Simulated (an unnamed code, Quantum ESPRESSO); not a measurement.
# Thickness dependence of 1T-CaF2, part 2 of 7

What does each added layer of 1T-CaF2 bring in screening, and what does it do to the gap?

Quantum ESPRESSO 7.5; plane-wave DFT, LDA, GBRV ultrasoft pseudopotentials; geometry by the unnamed code with PAW datasets.

So far: The structure; Relaxation with the unnamed code, 1 layer.

## 3. Self-consistent run, 1 layer: no field

The zero-field run is the reference. tefield and dipfield are on already, so that all runs share k-points and boundary.

Level of this step: plane-wave DFT, LDA, GBRV ultrasoft pseudopotentials (Quantum ESPRESSO 7.5).

The input, n1.f0.in:

```
&control
  prefix = 'n1.f0'
  outdir = './out'
  pseudo_dir = './pseudo'
  calculation = 'scf'
  tprnfor = .true.
  tefield = .true.
  dipfield = .true.
/
&system
  ibrav = 0
  nat = 3
  ntyp = 2
  ecutwfc = 40
  ecutrho = 200
  occupations = 'smearing'
  smearing = 'fd'
  degauss = 0.004
  edir = 3
  emaxpos = 0.97
  eopreg = 0.04
  eamp = 0.0
  nbnd = 16
/
&electrons
  conv_thr = 1e-09
  mixing_beta = 0.4
  electron_maxstep = 120
  mixing_mode = 'plain'
/
ATOMIC_SPECIES
  F   18.9984  f_lda_v1.4.uspp.F.UPF
  Ca  40.0780  ca_lda_v1.uspp.F.UPF
CELL_PARAMETERS angstrom
  3.60698204679805 0.00000000000000 0.00000000000000
  -1.80349102339902 3.12373808352150 -0.00000000000000
  0.00000000000000 -0.00000000000000 18.83794522950000
ATOMIC_POSITIONS crystal
  F   0.666666666667 0.333333333333 0.449188265228
  Ca  -0.000000000000 -0.000000000000 0.499999992395
  F   0.333333333333 0.666666666667 0.550811742377
K_POINTS automatic
  12 12 1 0 0 0
```

Command:

```
$ OMP_NUM_THREADS=1 mpirun -n 4 pw.x -nk 4 -in n1.f0.in > n1.f0.out
```

The program printed:

```text
Program PWSCF v.7.5 starts
[citation notice left out]

     Parallel version (MPI & OpenMP), running on       4 processor cores
     Number of MPI processes:                 4
     Threads/MPI process:                     1

     MPI processes distributed on     1 nodes
[...]
Current dimensions of program PWSCF are:
     Max number of different atomic species (ntypx) = 10
     Max number of k-points (npk) =  40000
     Max angular momentum in pseudopotentials (lmaxx) =  4
     Presently no symmetry can be used with electric field

     K-points division:     npool     =       4
     Subspace diagonalization in iterative solution of the eigenvalue problem:
     a serial algorithm will be used

     G-vector sticks info
     --------------------
     sticks:   dense  smooth     PW     G-vecs:    dense   smooth      PW
     Sum         649     511    163                68537    48989    9173

     Using Slab Decomposition

     bravais-lattice index     =            0
     lattice parameter (alat)  =       6.8162  a.u.
     unit-cell volume          =    1432.3486 (a.u.)^3
     number of atoms/cell      =            3
     number of atomic types    =            2
     number of electrons       =        24.00
     number of Kohn-Sham states=           16
     kinetic-energy cutoff     =      40.0000  Ry
     charge density cutoff     =     200.0000  Ry
     scf convergence threshold =      1.0E-09
     mixing beta               =       0.4000
     number of iterations used =            8  plain     mixing
     Exchange-correlation= SLA  PZ   NOGX NOGC
                           (   1   1   0   0   0   0   0)

     celldm(1)=   6.816208  celldm(2)=   0.000000  celldm(3)=   0.000000
     celldm(4)=   0.000000  celldm(5)=   0.000000  celldm(6)=   0.000000

     crystal axes: (cart. coord. in units of alat)
               a(1) = (   1.000000   0.000000   0.000000 )
               a(2) = (  -0.500000   0.866025  -0.000000 )
               a(3) = (   0.000000  -0.000000   5.222633 )

     reciprocal axes: (cart. coord. in units 2 pi/alat)
               b(1) = (  1.000000  0.577350  0.000000 )
               b(2) = ( -0.000000  1.154701  0.000000 )
               b(3) = ( -0.000000  0.000000  0.191474 )

     PseudoPot. # 1 for F  read from file:
     ./pseudo/f_lda_v1.4.uspp.F.UPF
     Pseudo is Ultrasoft, Zval =  7.0
     Generated by new atomic code, or converted to UPF format
     Using radial grid of  799 points,  4 beta functions with:
                l(1) =   0
                l(2) =   0
                l(3) =   1
                l(4) =   1
     Q(r) pseudized with  8 coefficients,  rinner =    0.950   0.950   0.950

     PseudoPot. # 2 for Ca read from file:
     ./pseudo/ca_lda_v1.uspp.F.UPF
     Pseudo is Ultrasoft + core correction, Zval = 10.0
     Generated by new atomic code, or converted to UPF format
     Using radial grid of  845 points,  6 beta functions with:
                l(1) =   0
                l(2) =   0
                l(3) =   1
                l(4) =   1
                l(5) =   2
                l(6) =   2
     Q(r) pseudized with  8 coefficients,  rinner =    1.500   1.500   1.500
                                                       1.500   1.500

     atomic species   valence    mass     pseudopotential
     F                 7.00    18.99840     F ( 1.00)
     Ca               10.00    40.07800     Ca( 1.00)

     No symmetry found

   Cartesian axes

     site n.     atom                  positions (alat units)
         1        F      tau(   1) = (   0.5000000   0.2886751   2.3459457  )
         2        Ca     tau(   2) = (   0.0000000  -0.0000000   2.6113167  )
         3        F      tau(   3) = (  -0.0000000   0.5773503   2.8766879  )

     number of k points=    74  Fermi-Dirac smearing, width (Ry)=  0.0040
                       cart. coord. in units 2pi/alat
        k(    1) = (   0.0000000   0.0000000   0.0000000), wk =   0.0138889
        k(    2) = (   0.0000000   0.0962250   0.0000000), wk =   0.0277778
        k(    3) = (   0.0000000   0.1924501   0.0000000), wk =   0.0277778
        k(    4) = (   0.0000000   0.2886751   0.0000000), wk =   0.0277778
        k(    5) = (   0.0000000   0.3849002   0.0000000), wk =   0.0277778
        k(    6) = (   0.0000000   0.4811252   0.0000000), wk =   0.0277778
        k(    7) = (   0.0000000  -0.5773503   0.0000000), wk =   0.0138889
        k(    8) = (   0.0833333   0.0481125   0.0000000), wk =   0.0277778
        k(    9) = (   0.0833333   0.1443376   0.0000000), wk =   0.0277778
        k(   10) = (   0.0833333   0.2405626   0.0000000), wk =   0.0277778
[...]
k(   74) = (  -0.5000000  -0.8660254   0.0000000), wk =   0.0138889

     Dense  grid:    68537 G-vectors     FFT dimensions: (  32,  32, 162)

     Smooth grid:    48989 G-vectors     FFT dimensions: (  27,  27, 144)

     Initial potential from superposition of free atoms

     starting charge      23.9953, renormalised to      24.0000

     negative rho (up, down):  2.823E-04 0.000E+00

     Adding external electric field

     Computed dipole along edir(3) :
        Dipole               -0.0000 Ry au,         -0.0000 Debye
        Dipole field         -0.0000 Ry au,

        Potential amp.        0.0000 Ry
        Total length         34.1746 bohr

     Starting wfcs are   18 randomized atomic wfcs

     Self-consistent Calculation

     iteration #  1     ecut=    40.00 Ry     beta= 0.40
     Davidson diagonalization with overlap
     ethr =  1.00E-02,  avg # of iterations =  2.0

     negative rho (up, down):  5.661E-05 0.000E+00

     Adding external electric field

     Computed dipole along edir(3) :
        Dipole               -0.0000 Ry au,         -0.0001 Debye
        Dipole field         -0.0000 Ry au,

        Potential amp.        0.0000 Ry
        Total length         34.1746 bohr

     total energy              =    -172.43963797 Ry
     estimated scf accuracy    <       0.41366874 Ry

     iteration #  2     ecut=    40.00 Ry     beta= 0.40
[...]
negative rho (up, down):  2.387E-05 0.000E+00

[...]
Dipole               -0.0000 Ry au,         -0.0000 Debye
[...]
total energy              =    -172.53714846 Ry
     estimated scf accuracy    <       0.03761545 Ry

     iteration #  3     ecut=    40.00 Ry     beta= 0.40
[...]
negative rho (up, down):  1.247E-04 0.000E+00

[...]
Dipole               -0.0000 Ry au,         -0.0001 Debye
[...]
total energy              =    -172.53663691 Ry
     estimated scf accuracy    <       0.00916950 Ry

     iteration #  4     ecut=    40.00 Ry     beta= 0.40
[...]
negative rho (up, down):  1.654E-04 0.000E+00

[...]
Dipole               -0.0000 Ry au,         -0.0000 Debye
[...]
total energy              =    -172.53701823 Ry
     estimated scf accuracy    <       0.00200807 Ry

     iteration #  5     ecut=    40.00 Ry     beta= 0.40
[...]
c_bands:  1 eigenvalues not converged
[...]
negative rho (up, down):  1.995E-04 0.000E+00

[...]
Dipole                0.0000 Ry au,          0.0000 Debye
[...]
total energy              =    -172.53758771 Ry
     estimated scf accuracy    <       0.00176342 Ry

     iteration #  6     ecut=    40.00 Ry     beta= 0.40
[...]
negative rho (up, down):  2.210E-04 0.000E+00

[...]
Dipole               -0.0000 Ry au,         -0.0000 Debye
[...]
total energy              =    -172.53786028 Ry
     estimated scf accuracy    <       0.00002053 Ry

     iteration #  7     ecut=    40.00 Ry     beta= 0.40
[...]
negative rho (up, down):  2.322E-04 0.000E+00

[...]
Dipole                0.0000 Ry au,          0.0000 Debye
[...]
total energy              =    -172.53787168 Ry
     estimated scf accuracy    <       0.00000164 Ry

     iteration #  8     ecut=    40.00 Ry     beta= 0.40
[...]
negative rho (up, down):  2.396E-04 0.000E+00

[...]
Dipole               -0.0000 Ry au,         -0.0000 Debye
[...]
total energy              =    -172.53787194 Ry
     estimated scf accuracy    <       0.00000011 Ry

     iteration #  9     ecut=    40.00 Ry     beta= 0.40
[...]
negative rho (up, down):  2.437E-04 0.000E+00

[...]
Dipole                0.0000 Ry au,          0.0000 Debye
[...]
total energy              =    -172.53787197 Ry
     estimated scf accuracy    <          1.8E-09 Ry

     iteration # 10     ecut=    40.00 Ry     beta= 0.40
[...]
negative rho (up, down):  2.462E-04 0.000E+00

[...]
Dipole                0.0000 Ry au,          0.0000 Debye
[...]
total energy              =    -172.53787197 Ry
     estimated scf accuracy    <          3.1E-09 Ry

     iteration # 11     ecut=    40.00 Ry     beta= 0.40
[...]
negative rho (up, down):  2.477E-04 0.000E+00

[...]
Dipole                0.0000 Ry au,          0.0000 Debye
[...]
total energy              =    -172.53787197 Ry
     estimated scf accuracy    <          1.6E-09 Ry

     iteration # 12     ecut=    40.00 Ry     beta= 0.40
[...]
negative rho (up, down):  2.499E-04 0.000E+00

[...]
Dipole                0.0000 Ry au,          0.0000 Debye
[...]
End of self-consistent calculation

          k = 0.0000 0.0000 0.0000 (  6083 PWs)   bands (ev):

   -42.3139 -25.8373 -25.7201 -23.4479 -23.4479 -23.0919  -8.2097  -8.2097
    -8.0434  -7.0517  -7.0413  -7.0413   0.1898   1.4954   2.1094   2.3992

          k = 0.0000 0.0962 0.0000 (  6084 PWs)   bands (ev):

   -42.3106 -25.8227 -25.7740 -23.4542 -23.3926 -23.1192  -8.2029  -8.1802
    -8.0335  -7.1019  -7.0631  -7.0195   0.3339   1.5531   2.3323   2.4537

          k = 0.0000 0.1925 0.0000 (  6090 PWs)   bands (ev):

   -42.3016 -25.9168 -25.7731 -23.4713 -23.2932 -23.1555  -8.1804  -8.0977
    -8.0243  -7.2282  -7.1239  -6.9482   0.7224   1.6810   2.2710   2.6060

          k = 0.0000 0.2887 0.0000 (  6120 PWs)   bands (ev):

   -42.2891 -26.0847 -25.7064 -23.4946 -23.3652 -23.0226  -8.1940  -8.0166
    -7.9781  -7.2967  -7.2124  -6.8900   1.2401   1.7290   2.4428   2.8225

          k = 0.0000 0.3849 0.0000 (  6138 PWs)   bands (ev):

   -42.2767 -26.2351 -25.6331 -23.5178 -23.4881 -22.8619  -8.3281  -7.9269
    -7.8418  -7.3159  -7.2586  -6.8870   1.6470   1.7594   2.7608   3.0512

          k = 0.0000 0.4811 0.0000 (  6140 PWs)   bands (ev):

   -42.2675 -26.3367 -25.5744 -23.5853 -23.5346 -22.7498  -8.4639  -7.8165
    -7.7100  -7.4226  -7.1729  -6.9441   1.6246   1.9925   3.1464   3.2283

[...]
the Fermi energy is    -1.5318 ev

!    total energy              =    -172.53787197 Ry
     estimated scf accuracy    <          4.3E-11 Ry
     smearing contrib. (-TS)   =      -0.00000000 Ry
     internal energy E=F+TS    =    -172.53787197 Ry

     The total energy is F=E-TS. E is the sum of the following terms:
     one-electron contribution =    -833.86432644 Ry
     hartree contribution      =     420.40254287 Ry
     xc contribution           =     -30.15648769 Ry
     ewald contribution        =     271.08039929 Ry
     electric field correction =       0.00000000 Ry

     convergence has been achieved in  12 iterations

     negative rho (up, down):  2.499E-04 0.000E+00

     Forces acting on atoms (cartesian axes, Ry/au):

     atom    1 type  1   force =    -0.00000002    0.00000001    0.01900535
     atom    2 type  2   force =     0.00000004   -0.00000001    0.00000008
     atom    3 type  1   force =    -0.00000002   -0.00000000   -0.01900543

     Total force =     0.026878     Total SCF correction =     0.000012

[...]
=------------------------------------------------------------------------------=
   JOB DONE.
=------------------------------------------------------------------------------=
[key lines of the parts left out:]
Dipole field          0.0000 Ry au,
```

This step gave:

| Item | Value |
| --- | --- |
| free energy | -2347.4973 eV |
| Fermi energy | -1.532 eV |
| dipole along the normal | 0 e·Å |
| valence top, on the run's zero | -6.865 eV |
| conduction bottom, on the run's zero | 0.1898 eV |
| gap by band count | 7.054 eV |

The run needed 12 iterations to bring the estimated error under 1e-09 Ry; the largest force on any atom, held or free, is 0.49 eV/Å.

## 4. Electrostatic potential, 1 layer

plot_num = 11 writes the bare and Hartree potential. It leaves out exchange and correlation, which fade slowly, so it flattens close to the surface.

The input, n1.f0.pot.in:

```
&inputpp
  prefix = 'n1.f0'
  outdir = './out'
  filplot = 'n1.f0.pot.dat'
  plot_num = 11
/
```

Command:

```
$ OMP_NUM_THREADS=1 mpirun -n 4 pp.x -in n1.f0.pot.in > n1.f0.pot.out
```

The program printed:

```text
[banner, memory and clock lines left out]
Program POST-PROC v.7.5 starts

          URL

     ./out/n1.f0.save/

     IMPORTANT: XC functional enforced from input :
     Exchange-correlation= PZ
                           (   1   1   0   0   0   0   0)
     Any further DFT definition will be discarded
     Please, verify this is what you really want

     negative rho (up, down):  2.499E-04 0.000E+00

     Adding external electric field

     Computed dipole along edir(3) :
        Dipole                0.0000 Ry au,          0.0000 Debye
        Dipole field          0.0000 Ry au,

        Potential amp.       -0.0000 Ry
        Total length         34.1746 bohr

     Calling punch_plot, plot_num =  11

     Adding external electric field

     Computed dipole along edir(3) :
        Dipole                0.0000 Ry au,          0.0000 Debye
        Dipole field          0.0000 Ry au,

        Potential amp.       -0.0000 Ry
        Total length         34.1746 bohr

     Writing data to file  n1.f0.pot.dat
     Message from routine chdens:
     namelist plot not found or invalid, exiting
```

This step gave:

| Quantity | Value |
| --- | --- |
| slope of the potential above | 7.82e-6 eV/Å |
| upper vacuum line continued to the top atoms, over the valence top | 9.161 eV |
| slope of the potential below | -1.99e-5 eV/Å |
| lower vacuum line continued to the bottom atoms, over the valence top | 9.161 eV |
| vacuum level at the upper face over the valence top of the mesh | 9.161 eV |
| vacuum level at the lower face over the valence top of the mesh | 9.162 eV |

Electrostatic potential energy of an electron, with the sawtooth; zero at the highest filled level of the SCF mesh. The potential energy, planar mean by z:

z (Å), potential energy, planar mean (eV) and a bar from the least value:
```
      0.0       9.16 ##############################
      0.5       9.16 ##############################
      1.0       9.16 ##############################
      1.5       9.16 ##############################
      2.0       9.16 ##############################
      2.5       9.16 ##############################
      3.0       9.16 ##############################
      3.5       9.16 ##############################
      4.0       9.16 ##############################
      4.5       9.16 ##############################
      5.0       9.16 ##############################
      5.5       9.16 ##############################
      6.0       9.16 ##############################
      6.5       9.15 ##############################
      7.0       9.08 ##############################
      7.5       8.66 #############################
      8.0       5.64 ########################
      8.5      -1.24 ###########
      9.0      -3.80 ######
      9.5      -7.21 
     10.0      -2.44 #########
     10.5       0.37 ##############
     11.0       7.34 ###########################
     11.5       8.89 ##############################
     12.0       9.12 ##############################
     12.5       9.15 ##############################
     13.0       9.16 ##############################
     13.5       9.16 ##############################
     14.0       9.16 ##############################
     14.5       9.16 ##############################
     15.0       9.16 ##############################
     15.5       9.16 ##############################
     16.0       9.16 ##############################
     16.5       9.16 ##############################
     17.0       9.16 ##############################
     17.5       9.16 ##############################
     18.0       9.16 ##############################
     18.5       9.16 ##############################
```

## 5. Self-consistent run, 1 layer: field 0.1 V/Å

eamp is the field in Hartree atomic units (1 a.u. = 51.42 V/Å). With dipfield on, it is the field in the vacuum beside an isolated sheet. The run starts from the density of the one before.

n1.f1.in, as its differences from the input of step 3:

```diff
@@ -1,3 +1,3 @@
 &control
-  prefix = 'n1.f0'
+  prefix = 'n1.f1'
   outdir = './out'
@@ -21,3 +21,3 @@
   eopreg = 0.04
-  eamp = 0.0
+  eamp = 0.00194469
   nbnd = 16
@@ -29,2 +29,3 @@
   mixing_mode = 'plain'
+  startingpot = 'file'
 /
```

Command:

```
$ cp -r out/n1.f0.save out/n1.f1.save
$ OMP_NUM_THREADS=1 mpirun -n 4 pw.x -nk 4 -in n1.f1.in > n1.f1.out
```

The program printed:

```text
[banner, memory and clock lines left out]
Program PWSCF v.7.5 starts
[...]
number of electrons       =        24.00
     number of Kohn-Sham states=           16
     kinetic-energy cutoff     =      40.0000  Ry
     charge density cutoff     =     200.0000  Ry
[...]
number of k points=    74  Fermi-Dirac smearing, width (Ry)=  0.0040
[...]
Dense  grid:    68537 G-vectors     FFT dimensions: (  32,  32, 162)
[...]
The initial density is read from file :
[...]
negative rho (up, down):  2.499E-04 0.000E+00
[...]
Starting wfcs are   18 randomized atomic wfcs
[...]
negative rho (up, down):  2.499E-04 0.000E+00
[...]
estimated scf accuracy    <       0.00015479 Ry
[...]
negative rho (up, down):  2.499E-04 0.000E+00
[...]
estimated scf accuracy    <       0.00001021 Ry
[...]
negative rho (up, down):  2.499E-04 0.000E+00
[...]
estimated scf accuracy    <       0.00000053 Ry
[...]
negative rho (up, down):  2.499E-04 0.000E+00
[...]
estimated scf accuracy    <       0.00000008 Ry
[...]
negative rho (up, down):  2.499E-04 0.000E+00
[...]
estimated scf accuracy    <          6.3E-09 Ry
[...]
negative rho (up, down):  2.499E-04 0.000E+00
[...]
estimated scf accuracy    <          5.6E-09 Ry
[...]
negative rho (up, down):  2.499E-04 0.000E+00
[...]
Computed dipole along edir(3) :
        Dipole                0.0246 Ry au,          0.0624 Debye
        Dipole field          0.0002 Ry au,
        E field amplitude [Ha a.u.]:  1.9447E-03
        Potential amp.        0.1182 Ry
        Total length         34.1746 bohr
[...]
the Fermi energy is    -1.5233 ev
!    total energy              =    -172.53791976 Ry
     estimated scf accuracy    <          9.5E-11 Ry
     smearing contrib. (-TS)   =      -0.00000000 Ry
     internal energy E=F+TS    =    -172.53791976 Ry
[...]
one-electron contribution =    -833.86391658 Ry
     hartree contribution      =     420.40215554 Ry
     xc contribution           =     -30.15646777 Ry
     ewald contribution        =     271.08039929 Ry
     electric field correction =      -0.00009025 Ry
     convergence has been achieved in   7 iterations
     negative rho (up, down):  2.499E-04 0.000E+00
[...]
Total force =     0.027240     Total SCF correction =     0.000057
[...]
```

This step gave:

```
free energy                          : -2347.4980 eV
Fermi energy                         : -1.523 eV
dipole along the normal              : 0.01299 e·Å
valence top, on the run's zero       : -6.847 eV
conduction bottom, on the run's zero : 0.1933 eV
gap by band count                    : 7.040 eV
```

## 6. Electrostatic potential, 1 layer

The input, n1.f1.pot.in:

```
&inputpp
  prefix = 'n1.f1'
  outdir = './out'
  filplot = 'n1.f1.pot.dat'
  plot_num = 11
/
```

Command:

```
$ OMP_NUM_THREADS=1 mpirun -n 4 pp.x -in n1.f1.pot.in > n1.f1.pot.out
```

Read from the output:

```
slope of the potential above                                          : 0.1000 eV/Å
upper vacuum line continued to the top atoms, over the valence top    : 9.151 eV
slope of the potential below                                          : 0.09998 eV/Å
lower vacuum line continued to the bottom atoms, over the valence top : 9.169 eV
```

The slope in the vacuum is 0.100 eV/Å for an applied 0.10 V/Å, as it should be.

(Continued in part 3 of 7.)

[Logs are printed without paths, hosts, clocks, repeated set-up lines and the standing remarks that a program may print on its own settings, such as how far it seeks lower states.]

[Hosts, paths, dates, database ids (printed as entryN), source tags and the programs' standing remarks are cut or masked in the printed files.]

[Maps of the electrostatic potential energy from the unnamed code leave out the sawtooth potential of an applied field or a dipole correction, so their vacuum need not be flat; planar profiles and work functions include it.]
